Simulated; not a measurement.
# Cs on Al(100), ontop start, 2x2 cell: work function, bands and core levels, part 2 of 2

Aim: how the adsorbate changes the work function, the valence spectrum and the core levels in Cs on Al(100), ontop start, 2x2 cell. Spin–orbit coupling is left out of the bands throughout.

DFT, PBE, plane-wave PAW, default files, scalar-relativistic.

So far, work function, upper face (eV): step 2 (the clean face) 4.27; step 3 (relaxing the atoms) 1.86.

### 4. Bands by layer (continued)

A(k,E), bottom over k along the path and E. Zero: Fermi level.

Values in eV⁻¹, 12 rows by 16 columns, each cell a mean:
```
0.52 0.57 0.30 0.41 0.60 0.28 0.31 0.30 0.33 0.24 0.25 0.16 0.36 0.69 0.69 0.54
0.44 0.77 0.47 0.50 0.44 0.13 0.09 0.15 0.27 0.25 0.21 0.49 0.40 0.42 0.80 0.41
0.86 0.45 0.66 0.42 0.24 0.20 0.22 0.20 0.33 0.18 0.36 0.39 0.36 0.35 0.51 0.88
0.75 0.74 0.60 0.51 0.06 0.06 0.06 0.06 0.20 0.33 0.27 0.39 0.30 0.11 0.47 0.72
0.76 0.43 0.49 0.30 0.19 0.02 0.02 0.02 0.16 0.47 0.36 0.06 0.07 0.35 0.23 0.82
0.62 0.46 0.24 0.20 0.21 0.32 0.16 0.28 0.29 0.32 0.27 0.33 0.44 0.18 0.45 0.65
0.37 0.26 0.14 0.12 0.19 0.07 0.23 0.12 0.12 0.34 0.29 0.21 0.09 0.47 0.41 0.38
0.11 0.21 0.16 0.08 0.15 0.28 0.18 0.26 0.22 0.09 0.36 0.51 0.60 0.38 0.49 0.07
0.02 0.21 0.17 0.18 0.04 0.05 0.15 0.08 0.02 0.19 0.38 0.21 0.31 0.54 0.19 0.01
0.01 0.13 0.20 0.10 0.21 0.04 0.02 0.03 0.19 0.08 0.27 0.63 0.51 0.23 0.02 0.01
0.00 0.03 0.21 0.24 0.06 0.22 0.24 0.23 0.08 0.23 0.21 0.30 0.19 0.02 0.01 0.00
0.00 0.01 0.14 0.22 0.26 0.04 0.02 0.02 0.22 0.20 0.22 0.02 0.01 0.01 0.00 0.00
```
Columns: k along the path (Å⁻¹) from 0 to 3.75; rows upwards: E (eV) from -7.7 to 3.28.

Peaks of A(k,E) at the labelled points: for each region the eleven nearest the zero at most, each over 6 % of that point's highest, less those above the energy where the solved bands run out; weight and spread sum the levels within three half widths or 0.3 eV, so near peaks share levels. Peaks of the spectral function, the first 40 of 106 rows:

```tsv
point	weight on	E (eV)	A (1/eV)	weight near the peak	rms spread of levels (eV)
M	total	-2.6	6.483	1.997	0.01
M	total	-1.72	6.768	2.001	0.022
M	total	-1.26	5.937	1.996	0.041
M	total	-0.36	7.682	4.029	0.165
M	total	-0.1	4.27	3.045	0.132
M	total	0.98	4.002	1.842	0.138
M	total	1.42	7.726	2.967	0.08
M	total	2.46	2.644	0.777	0.04
M	total	2.86	1.434	0.29	0
M	total	3.34	5.54	1.962	0.043
M	top	-0.28	0.132	0.05	0.087
M	top	0.8	0.065	0.028	0.131
M	top	1.42	0.137	0.057	0.091
M	top	1.74	0.083	0.029	0.137
M	top	2.32	0.181	0.087	0.086
M	top	2.46	0.201	0.087	0.086
M	middle	-2.6	2.621	0.81	0.006
M	middle	-1.72	2.418	0.707	0.014
M	middle	-1.26	2.413	0.825	0.041
M	middle	-0.52	1.704	0.838	0.091
M	middle	-0.36	1.9	1.165	0.181
M	middle	-0.08	1.308	0.779	0.138
M	middle	0.98	1.037	0.459	0.134
M	middle	1.42	1.827	0.699	0.08
M	middle	2.46	0.411	0.108	0.023
M	middle	2.86	0.343	0.071	0
M	middle	3.32	1.472	0.519	0.042
M	bottom	-2.6	0.955	0.288	0.001
M	bottom	-1.72	2.081	0.636	0.025
M	bottom	-1.28	0.958	0.29	0.04
M	bottom	-0.36	2.404	1.294	0.169
M	bottom	-0.08	1.51	1.013	0.136
M	bottom	0.98	1.307	0.569	0.131
M	bottom	1.42	2.065	0.799	0.081
M	bottom	2.46	0.802	0.231	0.015
M	bottom	2.84	0.404	0.089	0
M	bottom	3.36	1.037	0.352	0.042
Γ	total	-6.46	3.1	0.994	0.017
Γ	total	-4.1	2.592	0.99	0.066
Γ	total	-2.26	2.787	0.987	0.038
```

The DOS has structure finer than the step of the table below, so its rows give means over 2 eV, whole bins alone (the curve runs from -25.6 to 3.08 eV). Peaks (eV: height): total -10.5: 21.8, -2.9: 9.59, -0.7: 11.1, 1.7: 17.3; Al 3p -0.6: 7.95, 0.7: 7.22, 1.7: 9.34, 2.5: 7.25; Al 3s -3.9: 3.40, -2.9: 3.27, -0.7: 2.83, 1.7: 3.51; Cs 5p -10.5: 19.9; Cs 6p* 1.9: 4.93.

* holds the states left over by the projection beside any projected weight of its own. The DOS by E, zero at the Fermi level; means over each step; values in states/eV/cell:

```tsv
E (eV)	total	Al 3p	Al 3s	Cs 5p	Cs 6p*	Cs 6s	Cs 5s
-24	1.000	0.0165	5.2e-4	4.2e-4	0	9.5e-4	0.982
-22	0	0	0	0	0	0	0
-20	0	0	0	0	0	0	0
-18	0	0	0	0	0	0	0
-16	0	0	0	0	0	0	0
-14	0	0	0	0	0	0	0
-12	0.00179	2.7e-4	0.00137	1.5e-4	0	3.4e-6	0
-10	4.82	0.934	0.932	2.95	0.00301	0.00585	0
-8	3.91	2.47	1.42	4.9e-4	0.0171	0.00556	0
-6	5.22	3.37	1.81	0	0.0363	0.00792	0
-4	6.59	4.24	2.25	0	0.0872	0.0159	0
-2	8.31	5.76	2.33	0	0.175	0.0405	0
0	9.89	6.34	2.29	0	0.699	0.558	0
2	13.4	6.60	2.52	0	4.06	0.268	0
```

Sums over each group's atoms; a table of it gives point samples, which can step over narrow peaks. Table of DOS of the group by E, zero at the Fermi level; 7 of 11 lines; values in states/eV:

```tsv
E (eV)	other layers: Al 3p	layer 1: Al 3p	layer 3: Al 3p	layer 2: Al 3p	other layers: Al 3s	adsorbate: Cs 5p	layer 1: Al 3s
-25	0	0	0	0	0	0	0
-24	0	0.00242	4.2e-6	3.2e-5	0	6.2e-5	5.6e-5
-23	0	4.1e-6	0	0	0	0	0
-22	0	0	0	0	0	0	0
-21	0	0	0	0	0	0	0
-20	0	0	0	0	0	0	0
-19	0	0	0	0	0	0	0
-18	0	0	0	0	0	0	0
-17	0	0	0	0	0	0	0
-16	0	0	0	0	0	0	0
-15	0	0	0	0	0	0	0
-14	0	0	0	0	0	0	0
-13	0	0	0	0	0	0	0
-12	0	0	0	0	0	0	0
-11	0.00586	0.00266	0.00131	0.00257	0.0207	0.00848	0.00534
-10	0.275	0.0806	0.230	0.162	0.284	0.0974	0.0560
-9	0.704	0.227	0.593	0.423	0.518	0.00655	0.155
-8	1.25	0.360	0.611	0.865	0.724	0	0.376
-7	1.09	0.396	0.494	0.700	0.551	0	0.298
-6	1.15	0.458	0.773	0.696	0.697	0	0.471
-5	1.47	0.600	0.963	0.854	0.804	0	0.475
-4	2.11	1.06	1.11	1.11	1.24	0	0.754
-3	2.20	1.21	1.05	1.10	1.21	0	0.745
-2	2.32	1.33	0.968	1.09	0.902	0	0.493
-1	2.21	1.39	0.904	0.935	0.840	0	0.401
0	2.73	1.92	0.975	1.01	1.01	0	0.646
1	2.35	1.58	0.987	0.896	0.926	0	0.308
2	2.24	1.30	0.888	0.998	0.886	0	0.416
3	3.04	1.52	1.21	1.29	1.04	0	0.532
```

This run's widths, added to any smearing of the DOS itself: Gaussian 0.35 eV, Lorentzian 0.1 eV plus 0.03 an eV of depth. Table of intensity by binding energy, zero at the Fermi level; values in % of the maximum within 13 eV:

```tsv
binding energy (eV)	21.2 eV	40.8 eV	250 eV	1486.7 eV	9251.7 eV
0	0.808	5.23	15.8	5.56	3.39
2	1.36	8.88	27.4	9.32	4.95
4	1.40	8.29	26.4	10.2	5.66
6	1.23	6.24	19.8	7.77	4.38
8	1.70	5.29	15.4	6.70	4.17
10	30.5	31.7	35.5	32.6	31.7
12	-	2.92	3.15	2.98	2.96
14	-	0.554	0.698	0.608	0.625
16	-	0.238	0.379	0.312	0.360
18	-	0.143	0.340	0.269	0.374
20	-	0.120	0.533	0.415	0.679
22	-	0.246	2.13	1.65	2.95
24	-	1.97	20.8	16.2	29.3
```

Maxima picked by a test of local sharpness, so broad peaks and shoulders can be missing; peaks within 0.45 eV of a curve's cut are left out. Valence peaks, by row:

```tsv
photon energy (eV)	binding energy (eV)	height (% of the maximum within 13 eV)	main shell	its share (%)
21.2	10.5	100	Cs 5p	99.74
40.8	10.5	100	Cs 5p	98.47
40.8	3.85	8.65	Al 3p	51.6
40.8	1.55	9.726	Al 3p	62.83
40.8	0.7	10.12	Al 3p	65.63
250	23.65	30.19	Cs 5s	99.43
250	10.5	100	Cs 5p	94.63
250	8	15.41	Al 3s	52.01
250	7.2	16.44	Al 3s	51.5
250	4.85	22	Al 3s	52.23
250	3.85	27.56	Al 3s	52.97
250	2.9	28.35	Al 3s	50.75
250	2.3	28.31	Al 3p	54.04
250	1.5	29.77	Al 3p	56.95
250	0.7	31.07	Al 3p	59.14
1487	23.65	23.42	Cs 5s	99.71
1487	10.5	100	Cs 5p	97.44
1487	8.05	6.731	Al 3s	71.29
1487	7.25	6.695	Al 3s	75.93
1487	4.85	8.451	Al 3s	80.85
1487	3.85	10.62	Al 3s	81.95
1487	2.9	10.55	Al 3s	80.85
1487	1.5	9.976	Al 3s	75.37
1487	0.75	10.25	Al 3s	74.05
9252	23.65	42.46	Cs 5s	99.87
9252	10.5	100	Cs 5p	98.45
9252	3.85	5.883	Al 3s	92.42
9252	2.9	5.752	Al 3s	92.51
9252	0.75	5.372	Al 3s	88.91
```

The planar mean, electrostatic potential oscillates, so the rows of the table below give means over windows of 1 Å about each position, cut where the curve ends. Its maxima inside the range that stand out by 2 % of the span (Å: eV): 1.3: 4.32, 8.5: -2.14, 10.5: -2.17, 12.5: -2.03, 14.6: -1.79, 17.2: 2.50. Its minima: 7.5: -5.90, 9.6: -6.10, 11.5: -6.04, 13.6: -6.12, 15.6: -5.90, 19.0: -2.60.

From the Fermi level. Table of planar mean, electrostatic potential by z; means over each step:

```tsv
z (Å)	planar mean, electrostatic potential (eV)
0	3.40
1	4.05
2	4.32
3	4.32
4	4.31
5	4.20
6	2.88
7	-3.84
8	-4.60
9	-4.61
10	-4.77
11	-4.48
12	-4.78
13	-4.42
14	-4.88
15	-3.90
16	-4.60
17	1.66
18	0.277
19	-2.34
20	-0.149
21	1.35
22	1.70
23	1.82
24	1.85
25	1.93
26	2.61
```

The intensity has structure finer than the step of the table below, so its rows give means over 1 eV, whole bins alone (the curve runs from -25.6 to 1.38 eV). Peaks (eV: height): Al K-beta -0.7: 100.0; Al K-beta, E along x -2.4: 94.5; Al K-beta, E along y -2.4: 94.5; Al K-beta, E along z -0.7: 116; Al L2,3 -4.8: 75.6, -3.9: 99.5, -2.9: 97.2, -0.7: 89.7.

Shapes are the site's partial DOS without matrix elements, which overweights lines from ligand s bands. Table of intensity by emission energy less the core level's binding energy, zero at the Fermi level; means over each step; values in % of the unpolarised maximum:

```tsv
emission energy less the core level's binding energy (eV)	Al K-beta	Al K-beta, E along x	Al K-beta, E along y	Al K-beta, E along z	Al L2,3
-25	0.198	0.159	0.159	0.274	0.0492
-24	0.378	0.216	0.216	0.701	0.0699
-23	0.334	0.220	0.220	0.561	0.0699
-22	0.239	0.214	0.214	0.287	0.0698
-21	0.244	0.237	0.237	0.258	0.0794
-20	0.272	0.270	0.270	0.274	0.0925
-19	0.311	0.313	0.313	0.308	0.110
-18	0.364	0.368	0.368	0.356	0.133
-17	0.435	0.441	0.441	0.423	0.164
-16	0.533	0.540	0.540	0.516	0.210
-15	0.672	0.683	0.683	0.651	0.280
-14	0.888	0.901	0.901	0.860	0.400
-13	1.26	1.28	1.28	1.23	0.640
-12	2.10	2.11	2.11	2.08	1.36
-11	5.79	5.63	5.63	6.10	11.3
-10	16.2	16.2	16.2	16.1	31.1
-9	27.7	28.9	28.9	25.5	38.5
-8	39.3	39.9	39.9	38.3	47.9
-7	46.9	49.4	49.4	41.8	51.1
-6	57.1	58.3	58.3	54.8	65.5
-5	62.1	66.3	66.3	53.7	68.1
-4	70.2	74.7	74.7	61.1	79.6
-3	80.8	86.0	86.0	70.4	81.6
-2	93.2	89.9	89.9	99.8	77.5
-1	96.4	88.2	88.2	112	78.6
0	51.7	44.5	44.5	62.7	36.7
```

Window up to 3.1 eV. Shell moments, by row:

```tsv
element	shell	occupied states an atom	centre of occupied part (eV)	rms width of occupied part (eV)	centre up to the window's top (eV)	rms width up to the window's top (eV)
Cs	5s	1.963	-23.65	0.107	-23.65	0.107
Cs	6s	0.4118	-1.612	2.793	0.3982	1.842
Cs	5p	5.898	-10.49	0.1979	-10.49	0.1979
Cs	6p*	1.014	-2.217	2.061	1.731	1.563
Al	3s	0.986	-4.609	2.892	-2.838	3.749
Al	3p	2	-3.936	2.777	-2.044	3.503
```

The spectra weight each projected shell by its atomic cross section (Dirac–Hartree–Slater) and angular factor, for unpolarised light with the analyser at 60° from the beam. Broadening, on top of any smearing of the DOS itself: a Gaussian of 0.35 eV and a Lorentzian of 0.1 eV plus 0.03 times the binding energy (full widths), Fermi edge at 77 K. Each atom is damped by exp[−depth/(λ cos θ)], θ = 30° from the normal, λ from the universal curve. Curves are cut 10 eV under the photon energy, above any shell that the free atom's threshold puts out of reach, or at the lower edge of the window: 11.2 eV at 21.2 eV, 25.6 eV at 40.8 eV, 25.6 eV at 250 eV, 25.6 eV at 1486.7 eV and 25.6 eV at 9251.7 eV. A star in tables and legends marks shells that hold the states left over by the projection (1.4 % of the filled ones), a stand-in for orbitals that the files don't project on. Dipole terms alone, which is rough above 3 keV; no background, satellites or final-state effects.

How the area divides among the shells (%):

```tsv
shell	21.2 eV	40.8 eV	250 eV	1486.7 eV	9251.7 eV
Cs 5s	0.0	2.4	12.5	16.4	31.0
Cs 5p	90.2	56.7	25.7	44.8	47.1
Al 3s	5.3	17.8	31.0	31.4	20.5
Al 3p	4.3	22.7	30.6	6.9	0.8
```

Regions along c: top from 17.3 to 22.9 Å, middle from 11.6 to 14.8 Å, bottom from 3.5 to 9.2 Å. The top region begins above the slab's first layer, so it holds the added atoms alone, and the space between regions isn't listed.

States with weight above 0.08 nearest the zero at M of the zone, within the window kept, -8.0 to 3.4 eV (levels that the program groups as degenerate share a row):

```tsv
E (eV)	weight, total	weight, top	weight, middle	weight, bottom
-1.30	1.00	0.00	0.39	0.18
-1.22	1.00	0.00	0.43	0.11
-0.54	0.98	0.00	0.39	0.28
-0.36	1.99	0.01	0.45	0.64
-0.08	1.00	0.00	0.32	0.38
0.98	1.00	0.00	0.26	0.34
1.25	0.80	0.02	0.19	0.22
1.42	0.99	0.01	0.23	0.26
1.42	0.99	0.01	0.23	0.26
1.46	0.18	0.01	0.04	0.07
```

States with weight above 0.08 nearest the zero at Γ of the zone, within the window kept, -8.0 to 3.4 eV (levels that the program groups as degenerate share a row):

```tsv
E (eV)	weight, total	weight, top	weight, middle	weight, bottom
-2.31	0.40	0.03	0.08	0.15
-2.23	0.59	0.04	0.13	0.22
-0.28	0.80	0.60	0.05	0.05
-0.12	0.16	0.14	0.00	0.00
0.79	0.86	0.30	0.11	0.14
1.25	0.16	0.03	0.03	0.05
1.46	0.42	0.13	0.05	0.09
1.74	0.44	0.15	0.01	0.02
2.46	0.23	0.06	0.00	0.00
2.85	0.62	0.20	0.01	0.03
```

States with weight above 0.08 nearest the zero at X of the zone, within the window kept, -8.0 to 3.4 eV (levels that the program groups as degenerate share a row):

```tsv
E (eV)	weight, total	weight, top	weight, middle	weight, bottom
-2.23	0.20	0.01	0.04	0.05
-1.95	0.99	0.01	0.26	0.23
-0.28	0.08	0.03	0.01	0.02
-0.15	0.50	0.04	0.11	0.15
-0.12	0.41	0.01	0.10	0.14
0.58	0.99	0.04	0.24	0.28
1.36	0.49	0.12	0.07	0.17
1.46	0.20	0.03	0.03	0.08
1.74	0.27	0.01	0.06	0.10
2.29	0.96	0.10	0.18	0.38
```

The largest force component on a free atom is 0.103 eV/Å, so the geometry isn't quite at rest for these settings. At the Fermi level the DOS is 11.13 states/eV a cell, and on the broadened curves Al 3p holds 62 % of the total there.

### 5. Core holes

XPS shifts tell sites apart. Each chosen atom gets a core hole in a self-consistent pass of its own.

input.yaml

```yaml
crystal:
  lattice:
    - [5.713422792, 0.0, 0.0]
    - [0.0, 5.713422792, 0.0]
    - [0.0, 0.0, 26.53]
  atoms:
    - { symbol: Cs_h, position: [8.39056e-05, 0.0, 0.7119521655] }
    - { symbol: Al_h, position: [4.37367e-05, 0.0, 0.5829750992] }
    - { symbol: Al, position: [0.5000662628, 0.0, 0.5913424452] }
    - { symbol: Al, position: [2.7981e-06, 0.5, 0.5913434194] }
    - { symbol: Al_h, position: [0.4999934057, 0.5, 0.5927303172] }
    - { symbol: Al, position: [0.2529973958, 0.2529810632, 0.5113761294] }
    - { symbol: Al, position: [0.7470292207, 0.2529904189, 0.5113634175] }
    - { symbol: Al, position: [0.2529973958, 0.7470189368, 0.5113761294] }
    - { symbol: Al, position: [0.7470292207, 0.7470095811, 0.5113634175] }
    - { symbol: Al_h, position: [0.0, 0.0, 0.434979269] }
    - { symbol: Al, position: [0.5, 0.0, 0.434979269] }
    - { symbol: Al, position: [0.0, 0.5, 0.434979269] }
    - { symbol: Al, position: [0.5, 0.5, 0.434979269] }
    - { symbol: Al, position: [0.25, 0.25, 0.35883905] }
    - { symbol: Al, position: [0.75, 0.25, 0.35883905] }
    - { symbol: Al, position: [0.25, 0.75, 0.35883905] }
    - { symbol: Al, position: [0.75, 0.75, 0.35883905] }
    - { symbol: Al, position: [0.0, 0.0, 0.282698832] }
    - { symbol: Al, position: [0.5, 0.0, 0.282698832] }
    - { symbol: Al, position: [0.0, 0.5, 0.282698832] }
    - { symbol: Al, position: [0.5, 0.5, 0.282698832] }
kpoints:
  mp_grid: { grid: [8, 8, 1] }
scf:
  occupations: { method: fermi_dirac, width: 0.05 }
  n_extra_bands: 16
hamiltonian:
  xc: pbe
  pseudopotentials: { kind: paw }
output:
  forces: true
  write_potential: true
  volumetric_format: []
  core_levels:
    shells: { Cs_h: "3d", Al_h: "2p" }
    counted_from: fermi_level
    add_spin: false
efield:
  axis: 3
  dipole_correction: true
```

Started as:

```console
dft run input.yaml --threads 4 --pin off --max-ram 12288MiB --backend cpu --events-out ev --progress --plain --runs-dir out
```

Elapsed: 5.2 min, on 4 threads of Intel Xeon 6975P-C (Granite Rapids), shared host; peak memory 2.1 GiB.

Each level is the free energy with the hole less that without it. The electron goes to the Fermi level, so the difference is a binding energy from E_F. The hole's nearest image is 5.7 Å away, and the holes carry no spin, so absolute levels are rough.

```tsv
atom	region	shell	level (eV)	shift (eV)	potential at nucleus, shift (V)	j lines (eV)	doubts
Cs1	adsorbate	3d	725.78	-	+0.00	734.12 / 720.22	-
Al2	layer 1	2p	72.64	-0.27	-0.25	72.92 / 72.51	-
Al5	layer 1	2p	72.90	-0.02	+0.16	73.17 / 72.76	-
Al10	layer 3	2p	72.91	+0.00	+0.00	73.19 / 72.77	-
```

Levels of p, d and f shells are means over their two j lines, weighted by degeneracy; the splitting comes from the atom's own solve. Shifts count from the last listed atom of each element. A higher potential at the nucleus binds core electrons more tightly, so that column is a rough initial-state shift.

The Al 2p lines of the listed atoms alone (other atoms of the cell aren't counted), as Gaussians 0.3 eV wide, no depth weighting. The intensity by Al 2p level; read off at these points:

```tsv
Al 2p level (eV)	intensity (%)
71.90	5.3e-4
72.00	0.0166
72.10	0.268
72.20	2.42
72.30	11.6
72.40	31.4
72.50	51.9
72.60	69.1
72.70	91.7
72.78	99.9
72.80	98.4
72.90	73.8
73.00	48.7
73.10	45.1
73.20	43.8
73.30	27.6
73.40	9.73
73.50	1.87
73.60	0.196
73.70	0.0110
73.80	3.4e-4
```

### 6. Without the dipole correction

Leaving out the dipole correction shows the spurious field between unlike faces.

Edit input.yaml of step 5 so:

```diff
@@ -6,7 +6,7 @@
   atoms:
-    - { symbol: Cs_h, position: [8.39056e-05, 0.0, 0.7119521655] }
-    - { symbol: Al_h, position: [4.37367e-05, 0.0, 0.5829750992] }
+    - { symbol: Cs, position: [8.39056e-05, 0.0, 0.7119521655] }
+    - { symbol: Al, position: [4.37367e-05, 0.0, 0.5829750992] }
     - { symbol: Al, position: [0.5000662628, 0.0, 0.5913424452] }
     - { symbol: Al, position: [2.7981e-06, 0.5, 0.5913434194] }
-    - { symbol: Al_h, position: [0.4999934057, 0.5, 0.5927303172] }
+    - { symbol: Al, position: [0.4999934057, 0.5, 0.5927303172] }
     - { symbol: Al, position: [0.2529973958, 0.2529810632, 0.5113761294] }
@@ -15,3 +15,3 @@
     - { symbol: Al, position: [0.7470292207, 0.7470095811, 0.5113634175] }
-    - { symbol: Al_h, position: [0.0, 0.0, 0.434979269] }
+    - { symbol: Al, position: [0.0, 0.0, 0.434979269] }
     - { symbol: Al, position: [0.5, 0.0, 0.434979269] }
@@ -31,3 +31,3 @@
   occupations: { method: fermi_dirac, width: 0.05 }
-  n_extra_bands: 16
+  n_extra_bands: 25
 hamiltonian:
@@ -39,8 +39,12 @@
   volumetric_format: []
-  core_levels:
-    shells: { Cs_h: "3d", Al_h: "2p" }
-    counted_from: fermi_level
-    add_spin: false
-efield:
-  axis: 3
-  dipole_correction: true
+  dos:
+    projected:
+      site_lists:
+        adsorbate: [0]
+        layer_1: [1, 2, 3, 4]
+        layer_2: [5, 6, 7, 8]
+        layer_3: [9, 10, 11, 12]
+        other_layers: [13, 14, 15, 16, 17, 18, 19, 20]
+    de: 0.05
+    e_range: [-30, 12]
+    method: { smearing: { sigma: 0.15, scheme: gaussian } }
```

The job ended after 44 s (4 threads; peak memory 2.1 GiB).

Residual by cycle:

cycle, log10 residual and a bar from the least value:
```
        1        1.4 ##############################
        2        1.1 #############################
        3        0.1 ##########################
        4       -1.0 ######################
        5       -1.9 ####################
        6       -3.1 ################
        7       -3.6 ##############
        8       -4.2 ############
        9       -5.0 ##########
       10       -5.8 #######
       11       -6.9 ####
       12       -8.2
```

The run finished; it serves as a test, and its numbers are not taken as the result.

### 7. What came out

* work function: 1.86 eV (other face 4.32 eV)
* change from the clean face: -2.42 eV
* Al core shifts among the listed atoms, from the last listed one: -0.27 to +0.00 eV

In words: The Fermi level of Cs on Al(100), ontop start, 2x2 cell lies 1.86 eV (other face 4.32 eV) below the vacuum, a change of -2.42 eV from the clean face. The sign fits the charge transfer: Cs is less electronegative than the metal and gives charge to it, a dipole that lowers the barrier. Only the strongest levels a point were stored, too few to count surface states. After relaxation Cs1 stands 3.25 Å above the top layer, bonded to 1 Al atom at 3.42 Å. The bare lower face differs from the lower face of the clean 1×1 slab by 0.04 eV, a measure of the error from mesh and slab. Core shifts: Al -0.27 to +0.00 eV. Among the sites run, the most bound Al 2p level is that of Al10 (layer 3), bonded to 12 Al; the least bound, 0.27 eV shallower, that of Al2 (layer 1), bonded to 8 Al and 1 Cs. At 21.2 eV the valence spectrum has its highest listed peak within 10.8 eV at 10.5 eV (Cs 5p). At 1486.7 eV the valence spectrum has its highest listed peak within 13 eV at 10.5 eV (Cs 5p). The shell named is the one with most of the intensity, cross sections included, not always the one with most states there. Spin–orbit coupling is left out, which matters for the heavy atoms here. The slab's own atoms span 8.2 Å, so bulk bands appear as a few quantum-well levels, and states of the two faces can mix. The program warns of density or levels in the vacuum in some of these runs, so vacuum levels and energy differences can be a little off.

[Logs are printed without paths, hosts, clocks, repeated set-up lines and the standing remarks that a program may print on its own settings, such as how far it seeks lower states.]

[Hosts, paths, dates, database ids (printed as entryN), source tags and the programs' standing remarks are cut or masked in the printed files.]

[Maps of the electrostatic potential energy from the program leave out the sawtooth potential of an applied field or a dipole correction, so their vacuum need not be flat; work functions include it.]
